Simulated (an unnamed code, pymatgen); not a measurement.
**What cell gives these lines?**

A single-phase powder gives the lines below with neutrons of λ = 1.5402 Å (absorption by B left out). It contains Pt, Rh, Y and B.

Simulated with pymatgen: kinematic powder neutron diffraction, constant wavelength, bound coherent scattering lengths of natural elements, Lorentz factor 1/(sin² θ cos θ), nuclear scattering alone; isotropic B of 0.31 Å² (Pt), 0.47 Å² (Rh), 0.4 Å² (Y) and 0.72 Å² (B). Listed are the 25 strongest lines between 0° and 85°.

| 2θ (°) | I |
| --- | --- |
| 18.322 | 8.9 |
| 22.065 | 1.8 |
| 28.829 | 5.4 |
| 36.600 | 100.0 |
| 37.134 | 21.9 |
| 43.616 | 13.0 |
| 45.007 | 56.4 |
| 48.980 | 5.5 |
| 49.403 | 16.3 |
| 54.332 | 3.2 |
| 57.061 | 1.4 |
| 59.719 | 37.5 |
| 61.933 | 2.3 |
| 64.469 | 12.9 |
| 65.541 | 29.5 |
| 66.593 | 40.5 |
| 68.694 | 3.2 |
| 73.136 | 1.0 |
| 75.477 | 3.6 |
| 77.475 | 56.5 |
| 77.803 | 25.2 |
| 79.112 | 3.7 |
| 79.774 | 3.1 |
| 82.067 | 4.5 |
| 83.359 | 5.0 |

Q: What are the crystal system, the lattice parameters and the possible space groups?

A cell with tetragonal axes accounts for every line: 1/d² = (h² + k²)/a² + l²/c². Least squares over the listed lines gives 1/a² = 0.061752 and 1/c² = 0.042740 Å⁻².

| 2θ (°) | 1/d² obs | hkl | 1/d² calc |
| --- | --- | --- | --- |
| 18.322 | 0.04274 | 001 | 0.04274 |
| 22.065 | 0.06175 | 100 | 0.06175 |
| 28.829 | 0.10449 | 101 | 0.10449 |
| 36.600 | 0.16624 | 111 | 0.16624 |
| 37.134 | 0.17096 | 002 | 0.17096 |
| 43.616 | 0.23271 | 102 | 0.23271 |
| 45.007 | 0.24701 | 200 | 0.24701 |
| 48.980 | 0.28975 | 201 | 0.28975 |
| 49.403 | 0.29446 | 112 | 0.29446 |
| 54.332 | 0.35150 | 211 | 0.35150 |
| 57.061 | 0.38466 | 003 | 0.38466 |
| 59.719 | 0.41797 | 202 | 0.41797 |
| 61.933 | 0.44641 | 103 | 0.44641 |
| 64.469 | 0.47972 | 212 | 0.47972 |
| 65.541 | 0.49402 | 220 | 0.49402 |
| 66.593 | 0.50817 | 113 | 0.50817 |
| 68.694 | 0.53676 | 221 | 0.53676 |
| 73.136 | 0.59851 | 301 | 0.59851 |

(The table shows the first 18 lines; the rest index alike.) Cell: a = 4.0242 Å, c = 4.8371 Å; volume 78.3 Å³.

In the true structure no condition holds for general hkl: the lattice is primitive. The space group sets no further condition on zones or rows. Absences alone leave P4, P-4, P4/m, P422, P4mm, P-42m, P-4m2 and P4/mmm; intensities must choose among them.

The lines alone don't give the cell's content. In the model, 1 formula unit of YBPt2Rh fills the cell, 15.7 Å³ a site, density 12.57 g/cm³.

The pattern was computed from this structure, YBPt₂Rh, P4mm (no. 99):

```
site  atom    x    y       z
  2c    Pt  1/2    0  0.5019
  1b    Rh  1/2  1/2  0.0942
  1a     Y    0    0  0.0050
  1b     B  1/2  1/2  0.6775
```

A made-up structure: cell and coordinates come from a PBE relaxation of a made-up starting structure.

Run times and hardware (YBPt2Rh), all on 4 threads of Intel Xeon Platinum 8488C (Sapphire Rapids), shared host:

| program | run | level | atoms | k-mesh | cutoff | wall time |
| --- | --- | --- | --- | --- | --- | --- |
| pymatgen | neutron powder pattern | – | – | – | – | 1.7 s |
| unnamed code | cell relaxation | PBE | 5 | 7×7×6 | 420 eV | 16 s |

[Logs are printed without paths, hosts, clocks, repeated set-up lines and the standing remarks that a program may print on its own settings, such as how far it seeks lower states.]

[A formula made up here can match a known compound.]
